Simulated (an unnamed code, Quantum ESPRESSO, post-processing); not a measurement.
# Gate doping of F-SiSi-F chair, 1 layer, part 5 of 6

Aim: where the induced charge goes and how the bands change when F-SiSi-F chair, 1 layer is doped by a gate.

Quantum ESPRESSO 7.5; plane-wave DFT, PBE, GBRV ultrasoft pseudopotentials; geometry by the unnamed code with PAW datasets.

So far. Step 7 (Ground state: charge 0.0232 e against a gate): The run needed 11 iterations to bring the estimated error under 1e-07 Ry. Step 8 (Valence density): The density integrates to 21.977 electrons, as the 21.98 of the input ask.

### 12. Density by pp.x

Input file g2.rho.in:

```
&inputpp
  prefix = 'g2'
  outdir = './out'
  filplot = 'g2.rho.dat'
  plot_num = 0
/
```

Command:

```sh
$ OMP_NUM_THREADS=1 mpirun -n 4 pp.x -in g2.rho.in > g2.rho.out
```

This step gave:

* electrons by integration: 21.93 e

### 13. Potential by pp.x

plot_num = 11 writes the bare and Hartree potential. It leaves out exchange and correlation, which fade slowly, so it flattens close to the surface.

Input file g2.pot.in:

```
&inputpp
  prefix = 'g2'
  outdir = './out'
  filplot = 'g2.pot.dat'
  plot_num = 11
/
```

Command:

```sh
$ OMP_NUM_THREADS=1 mpirun -n 4 pp.x -in g2.pot.in > g2.pot.out
```

### 14. Band structure: charge 0.0697 e against a gate

Input file g2.bands.in:

```
&control
  prefix = 'g2.bands'
  outdir = './out'
  pseudo_dir = './pseudo'
  calculation = 'bands'
  tefield = .true.
  dipfield = .true.
  gate = .true.
/
&system
  ibrav = 0
  nat = 4
  ntyp = 2
  ecutwfc = 40
  ecutrho = 200
  occupations = 'smearing'
  smearing = 'fd'
  degauss = 0.004
  edir = 3
  emaxpos = 0.210222
  eopreg = 0.01
  eamp = 0.0
  zgate = 0.222222
  block = .true.
  block_1 = 0.145594
  block_2 = 0.298851
  block_height = 2.0
  tot_charge = 0.0697
  nbnd = 17
/
&electrons
  conv_thr = 1e-07
  mixing_beta = 0.4
  electron_maxstep = 120
  mixing_mode = 'local-TF'
/
ATOMIC_SPECIES
  F   18.9984  f_pbe_v1.4.uspp.F.UPF
  Si  28.0850  si_pbe_v1.uspp.F.UPF
CELL_PARAMETERS angstrom
  3.96635356955569 0.00000000000000 0.00000000000000
  -1.98317678477785 3.43496295162632 -0.00000000000000
  0.00000000000000 -0.00000000000000 26.10000000000000
ATOMIC_POSITIONS crystal
  F   0.666666666667 0.333333333333 0.424219037566
  Si  0.666666666667 0.333333333333 0.486577139182
  Si  0.333333333333 0.666666666667 0.513422877535
  F   0.333333333333 0.666666666667 0.575780945716
K_POINTS crystal_b
4
  0.0000000000 0.0000000000 0.0000000000 14
  0.5000000000 0.0000000000 0.0000000000 14
  0.3333333333 0.3333333333 0.0000000000 14
  0.0000000000 0.0000000000 0.0000000000 1
```

Command:

```sh
$ cp -r out/g2.save out/g2.bands.save
$ cp out/g2.xml out/g2.bands.xml
$ OMP_NUM_THREADS=1 mpirun -n 4 pw.x -nk 4 -in g2.bands.in > g2.bands.out
```

The log of the run:

```text
[banner, memory and clock lines left out]
Program PWSCF v.7.5 starts
[citation notice left out]

[...]
Message from routine setup:
[...]
bravais-lattice index     =            0
     lattice parameter (alat)  =       7.4953  a.u.
     unit-cell volume          =    2399.6649 (a.u.)^3
     number of atoms/cell      =            4
     number of atomic types    =            2
     number of electrons       =        21.93
     number of Kohn-Sham states=           17
     kinetic-energy cutoff     =      40.0000  Ry
     charge density cutoff     =     200.0000  Ry
     Exchange-correlation= SLA  PW   PBE  PBE
                           (   1   4   3   4   0   0   0)

[...]
PseudoPot. # 1 for F  read from file:
     ./pseudo/f_pbe_v1.4.uspp.F.UPF
     Pseudo is Ultrasoft, Zval =  7.0
     Generated by new atomic code, or converted to UPF format
     Using radial grid of  799 points,  4 beta functions with:
                l(1) =   0
                l(2) =   0
                l(3) =   1
                l(4) =   1
     Q(r) pseudized with  8 coefficients,  rinner =    0.950   0.950   0.950

     PseudoPot. # 2 for Si read from file:
     ./pseudo/si_pbe_v1.uspp.F.UPF
     Pseudo is Ultrasoft + core correction, Zval =  4.0
     Generated by new atomic code, or converted to UPF format
     Using radial grid of  899 points,  6 beta functions with:
                l(1) =   0
                l(2) =   0
                l(3) =   1
                l(4) =   1
                l(5) =   2
                l(6) =   2
     Q(r) pseudized with  8 coefficients,  rinner =    0.900   0.900   0.900
                                                       0.900   0.900

     atomic species   valence    mass     pseudopotential
     F                 7.00    18.99840     F ( 1.00)
     Si                4.00    28.08500     Si( 1.00)

      6 Sym. Ops. (no inversion) found

                                    s                        frac. trans.

      isym =  1     identity

 cryst.   s( 1) = (     1          0          0      )
                  (     0          1          0      )
                  (     0          0          1      )

 cart.    s( 1) = (  1.0000000  0.0000000  0.0000000 )
                  (  0.0000000  1.0000000  0.0000000 )
                  (  0.0000000  0.0000000  1.0000000 )

      isym =  2     120 deg rotation - cryst. axis [0,0,1]

 cryst.   s( 2) = (     0          1          0      )
                  (    -1         -1          0      )
                  (     0          0          1      )

 cart.    s( 2) = ( -0.5000000 -0.8660254  0.0000000 )
                  (  0.8660254 -0.5000000  0.0000000 )
                  (  0.0000000  0.0000000  1.0000000 )

      isym =  3     120 deg rotation - cryst. axis [0,0,-1]

 cryst.   s( 3) = (    -1         -1          0      )
                  (     1          0          0      )
                  (     0          0          1      )

 cart.    s( 3) = ( -0.5000000  0.8660254  0.0000000 )
                  ( -0.8660254 -0.5000000  0.0000000 )
                  (  0.0000000  0.0000000  1.0000000 )

      isym =  4     inv. 180 deg rotation - cart. axis [1,0,0]

 cryst.   s( 4) = (    -1          0          0      )
                  (     1          1          0      )
                  (     0          0          1      )

 cart.    s( 4) = ( -1.0000000 -0.0000000  0.0000000 )
                  (  0.0000000  1.0000000  0.0000000 )
                  (  0.0000000  0.0000000  1.0000000 )

      isym =  5     inv. 180 deg rotation - cryst. axis [0,1,0]

 cryst.   s( 5) = (     1          1          0      )
                  (     0         -1          0      )
                  (     0          0          1      )

 cart.    s( 5) = (  0.5000000  0.8660254  0.0000000 )
                  (  0.8660254 -0.5000000  0.0000000 )
                  (  0.0000000  0.0000000  1.0000000 )

      isym =  6     inv. 180 deg rotation - cryst. axis [1,1,0]

 cryst.   s( 6) = (     0         -1          0      )
                  (    -1          0          0      )
                  (     0          0          1      )

 cart.    s( 6) = (  0.5000000 -0.8660254  0.0000000 )
                  ( -0.8660254 -0.5000000  0.0000000 )
                  (  0.0000000  0.0000000  1.0000000 )

[...]
number of k points=    43  Fermi-Dirac smearing, width (Ry)=  0.0040
[...]
Dense  grid:   114499 G-vectors     FFT dimensions: (  36,  36, 225)

     Smooth grid:    81739 G-vectors     FFT dimensions: (  32,  32, 200)

     Adding charged plate to compensate the charge of the system - add_gatefield
     see PRB 89, 245406 (2014), works only for 2D systems perpendicular to z
                                i.e. 3rd lattice vector is (0,0,c)

        prefactor of the potential in [Ha a.u.]:     0.009001
               position of the gate within cell:     0.22222
         ion-gate + gate-gate contribution to the total energy:     3.856528
                         gate-gate contribution:     0.005157

        Adding potential to prevent charge spilling into region of the gate
        Potential is linearly increased and decreased within the first/last eopreg of block_size
        block_size =  0.15326 in units of unit cell length
        block_height =  2.00000 in Ry

     The potential is recalculated from file :
     ./out/g2.bands.save/charge-density

     negative rho (up, down):  1.323E-03 0.000E+00

     Adding external electric field

     Computed dipole along edir(3) :
        Elec. dipole         -1.2180 Ry au,         -3.0957 Debye
        Ion. dipole          -1.2141 Ry au,         -3.0859 Debye
        Dipole                0.7405 Ry au,          1.8822 Debye
        Dipole field          0.0039 Ry au,

        Potential amp.       -0.3787 Ry
        Total length         48.8286 bohr

     Starting wfcs are   16 randomized atomic wfcs +    1 random wfcs

     Band Structure Calculation
     Davidson diagonalization with overlap

     Computing kpt #:     1  of    11 on this pool

     Computing kpt #:     2  of    11 on this pool

     Computing kpt #:     3  of    11 on this pool

     Computing kpt #:     4  of    11 on this pool

     Computing kpt #:     5  of    11 on this pool

     Computing kpt #:     6  of    11 on this pool

     Computing kpt #:     7  of    11 on this pool

     Computing kpt #:     8  of    11 on this pool
     c_bands:  1 eigenvalues not converged

     Computing kpt #:     9  of    11 on this pool

     Computing kpt #:    10  of    11 on this pool

     Computing kpt #:    11  of    11 on this pool

     ethr =  4.56E-10,  avg # of iterations = 62.1

     End of band structure calculation

          k = 0.0000 0.0000 0.0000 ( 10257 PWs)   bands (ev):

   -29.5564 -29.0941 -15.2935 -12.0957 -10.5990 -10.2210 -10.2210  -9.7201
    -9.7201  -5.1294  -5.1294  -4.3655  -1.4139  -1.4129  -1.4129   0.6616
     1.1438

          k = 0.0357 0.0206 0.0000 ( 10273 PWs)   bands (ev):

   -29.5562 -29.0939 -15.2821 -12.0968 -10.6031 -10.2252 -10.2231  -9.7224
    -9.7214  -5.2678  -5.1526  -4.2838  -1.4434  -1.3606  -1.3276   0.6794
     1.1608

[...]
```

This step gave:

```
valence top, on the run's zero       : -5.129 eV
conduction bottom, on the run's zero : -4.366 eV
gap by band count                    : 0.7639 eV
```

Band numbers count within the set of bands kept for display. Electronic bands along the path, in eV, zero at the Fermi level; # counts the bands kept:

```csv
point,#5,#6,#7,#8,#9,#10,#11,#12
Γ,-4.46,-4.46,0.13,0.13,0.89,3.84,3.84,3.84
halfway,-4.51,-4.48,-2.27,-0.54,1.84,3.14,5.89,6.51
M,-4.56,-4.33,-3.60,-0.96,1.85,4.13,4.92,8.37
halfway,-4.68,-4.20,-3.64,-1.77,3.27,4.53,4.99,7.30
K,-4.77,-4.00,-3.82,-2.25,4.63,4.63,6.35,6.50
halfway,-4.57,-4.43,-2.52,-1.10,2.31,4.12,4.70,6.92
Γ,-4.46,-4.46,0.13,0.13,0.89,3.84,3.84,3.84
```

An edge by band count lies at the Fermi level or within reach of the smearing, so that band is partly filled.

Along this path the valence top lies at Γ and the conduction bottom at Γ.

### 15. Induced charge

The planar mean oscillates, so the rows of the table below give means over windows of 0.5 Å about each position, cut where the curve ends. Its maxima inside the range that stand out by 2 % of the span (Å: e/Å³): 11.02: -0.00112, 11.72: 4.8e-4, 13.80: 5.4e-4. Its minima: 10.56: -0.00252, 11.25: -0.00155, 12.64: -0.00348, 15.08: -2.0e-4.

Table of planar mean by z; means over each step:

z (Å), planar mean (e/Å³) and a bar from the least value:
```
      7.0    0.00000 ##########################
      7.5    0.00000 ##########################
      8.0    0.00000 ##########################
      8.5   -0.00001 ##########################
      9.0   -0.00006 ##########################
      9.5   -0.00029 ########################
     10.0   -0.00109 #################
     10.5   -0.00224 ######
     11.0   -0.00144 #############
     11.5   -0.00034 #######################
     12.0   -0.00038 #######################
     12.5   -0.00294 
     13.0   -0.00209 ########
     13.5    0.00009 ###########################
     14.0    0.00043 ##############################
     14.5    0.00019 ############################
     15.0   -0.00006 ##########################
     15.5    0.00001 ##########################
     16.0    0.00001 ##########################
     16.5    0.00000 ##########################
     17.0    0.00000 ##########################
     17.5    0.00000 ##########################
```

The running integral, electrons below z by z:

```csv
z (Å),"running integral, electrons below z (e/Å²)"
7,-3.3e-8
8,-9.0e-7
9,-2.2e-5
10,-4.4e-4
11,-0.00229
12,-0.00270
13,-0.00522
14,-0.00525
15,-0.00510
16,-0.00512
17,-0.00512
18,-0.00512
19,-0.00512
20,-0.00512
21,-0.00512
22,-0.00512
23,-0.00512
24,-0.00512
25,-0.00512
```

### 16. Ground state: charge 0.1394 e against a gate

Input file g3.in:

```
&control
  prefix = 'g3'
  outdir = './out'
  pseudo_dir = './pseudo'
  calculation = 'scf'
  tprnfor = .true.
  tefield = .true.
  dipfield = .true.
  gate = .true.
/
&system
  ibrav = 0
  nat = 4
  ntyp = 2
  ecutwfc = 40
  ecutrho = 200
  occupations = 'smearing'
  smearing = 'fd'
  degauss = 0.004
  edir = 3
  emaxpos = 0.210222
  eopreg = 0.01
  eamp = 0.0
  zgate = 0.222222
  block = .true.
  block_1 = 0.145594
  block_2 = 0.298851
  block_height = 2.0
  tot_charge = 0.1394
  nbnd = 17
/
&electrons
  conv_thr = 1e-07
  mixing_beta = 0.4
  electron_maxstep = 120
  mixing_mode = 'local-TF'
  startingpot = 'file'
/
ATOMIC_SPECIES
  F   18.9984  f_pbe_v1.4.uspp.F.UPF
  Si  28.0850  si_pbe_v1.uspp.F.UPF
CELL_PARAMETERS angstrom
  3.96635356955569 0.00000000000000 0.00000000000000
  -1.98317678477785 3.43496295162632 -0.00000000000000
  0.00000000000000 -0.00000000000000 26.10000000000000
ATOMIC_POSITIONS crystal
  F   0.666666666667 0.333333333333 0.424219037566
  Si  0.666666666667 0.333333333333 0.486577139182
  Si  0.333333333333 0.666666666667 0.513422877535
  F   0.333333333333 0.666666666667 0.575780945716
K_POINTS automatic
  12 12 1 0 0 0
```

Command:

```sh
$ cp -r out/g2.save out/g3.save
$ OMP_NUM_THREADS=1 mpirun -n 4 pw.x -nk 4 -in g3.in > g3.out
```

The log of the run:

```text
[banner, memory and clock lines left out]
Program PWSCF v.7.5 starts
[...]
Message from routine setup:
[...]
number of electrons       =        21.86
     number of Kohn-Sham states=           17
     kinetic-energy cutoff     =      40.0000  Ry
     charge density cutoff     =     200.0000  Ry
[...]
number of k points=    19  Fermi-Dirac smearing, width (Ry)=  0.0040
[...]
Dense  grid:   114499 G-vectors     FFT dimensions: (  36,  36, 225)
[...]
The initial density is read from file :
[...]
negative rho (up, down):  1.319E-03 0.000E+00
[...]
Starting wfcs are   16 randomized atomic wfcs +    1 random wfcs
[...]
negative rho (up, down):  1.156E-03 0.000E+00
[...]
estimated scf accuracy    <       0.02367248 Ry
[...]
negative rho (up, down):  1.887E-03 0.000E+00
[...]
estimated scf accuracy    <       0.01397693 Ry
[...]
negative rho (up, down):  4.872E-03 0.000E+00
[...]
estimated scf accuracy    <       0.00434546 Ry
[...]
negative rho (up, down):  6.189E-03 0.000E+00
[...]
estimated scf accuracy    <       0.00099406 Ry
[...]
negative rho (up, down):  5.349E-03 0.000E+00
[...]
estimated scf accuracy    <       0.00015348 Ry
[...]
negative rho (up, down):  2.388E-03 0.000E+00
[...]
estimated scf accuracy    <       0.00008367 Ry
[...]
negative rho (up, down):  1.854E-03 0.000E+00
[...]
estimated scf accuracy    <       0.00003184 Ry
[...]
negative rho (up, down):  1.134E-03 0.000E+00
[...]
estimated scf accuracy    <       0.00001209 Ry
[...]
negative rho (up, down):  1.081E-03 0.000E+00
[...]
estimated scf accuracy    <       0.00000292 Ry
[...]
negative rho (up, down):  1.123E-03 0.000E+00
[...]
estimated scf accuracy    <       0.00000274 Ry
[...]
negative rho (up, down):  1.212E-03 0.000E+00
[...]
estimated scf accuracy    <       0.00000076 Ry
[...]
negative rho (up, down):  1.260E-03 0.000E+00
[...]
estimated scf accuracy    <       0.00000050 Ry
[...]
negative rho (up, down):  1.318E-03 0.000E+00
[...]
Total length         48.8286 bohr
[...]
estimated scf accuracy    <       0.00000016 Ry
[...]
negative rho (up, down):  1.336E-03 0.000E+00
[...]
Computed dipole along edir(3) :
[...]
Dipole                1.4822 Ry au,          3.7674 Debye
        Dipole field          0.0078 Ry au,
        Potential amp.       -0.7580 Ry
        Total length         48.8286 bohr
[...]
the Fermi energy is    -6.0175 ev
!    total energy              =    -109.95369120 Ry
     estimated scf accuracy    <       0.00000006 Ry
     smearing contrib. (-TS)   =      -0.00039762 Ry
     internal energy E=F+TS    =    -109.95329359 Ry
[...]
one-electron contribution =    -699.84519298 Ry
     hartree contribution      =     352.09995382 Ry
     xc contribution           =     -27.21568297 Ry
     ewald contribution        =     257.26243795 Ry
     electric field correction =       0.01150448 Ry
     gate field correction     =       7.73368611 Ry
     convergence has been achieved in  14 iterations
     negative rho (up, down):  1.336E-03 0.000E+00
[...]
Total force =     0.054781     Total SCF correction =     0.000441
[...]
```

This step gave:

| Item | Value |
| --- | --- |
| Fermi energy | -6.018 eV |

### 17. Valence density

Input file g3.rho.in:

```
&inputpp
  prefix = 'g3'
  outdir = './out'
  filplot = 'g3.rho.dat'
  plot_num = 0
/
```

Command:

```sh
$ OMP_NUM_THREADS=1 mpirun -n 4 pp.x -in g3.rho.in > g3.rho.out
```

This step gave:

* electrons by integration: 21.86 e

### 18. Electrostatic potential

Input file g3.pot.in:

```
&inputpp
  prefix = 'g3'
  outdir = './out'
  filplot = 'g3.pot.dat'
  plot_num = 11
/
```

Command:

```sh
$ OMP_NUM_THREADS=1 mpirun -n 4 pp.x -in g3.pot.in > g3.pot.out
```

Each curve counts from the Fermi level of its own run.

The runs together. Potential energy against z:

```csv
z (Å),1.7×10¹³ holes per cm² (eV),5.1×10¹³ holes per cm² (eV),1.02×10¹⁴ holes per cm² (eV)
0,6.50,6.61,6.76
1,6.50,6.61,6.76
2,6.50,6.61,6.76
3,6.50,6.61,6.76
4,27.4,27.5,27.6
5,33.7,33.8,34.0
6,35.4,38.8,44.0
7,35.1,37.9,42.2
8,7.56,9.78,13.1
9,7.25,8.85,11.3
10,6.80,7.80,9.29
11,0.549,1.09,1.87
12,-0.592,-0.349,-6.0e-4
13,-10.8,-10.8,-10.7
14,-1.95,-1.85,-1.71
15,-0.0106,0.0957,0.240
16,6.28,6.38,6.53
17,6.50,6.61,6.75
18,6.50,6.61,6.76
19,6.50,6.61,6.76
20,6.50,6.61,6.76
21,6.50,6.61,6.76
22,6.50,6.61,6.76
23,6.50,6.61,6.76
24,6.50,6.61,6.76
25,6.50,6.61,6.76
```

[end of part 5 of 6]

[Logs are printed without paths, hosts, clocks, repeated set-up lines and the standing remarks that a program may print on its own settings, such as how far it seeks lower states.]

[Hosts, paths, dates, database ids (printed as entryN), source tags and the programs' standing remarks are cut or masked in the printed files.]

[Maps of the electrostatic potential energy from the unnamed code leave out the sawtooth potential of an applied field or a dipole correction, so their vacuum need not be flat; planar profiles and work functions include it.]
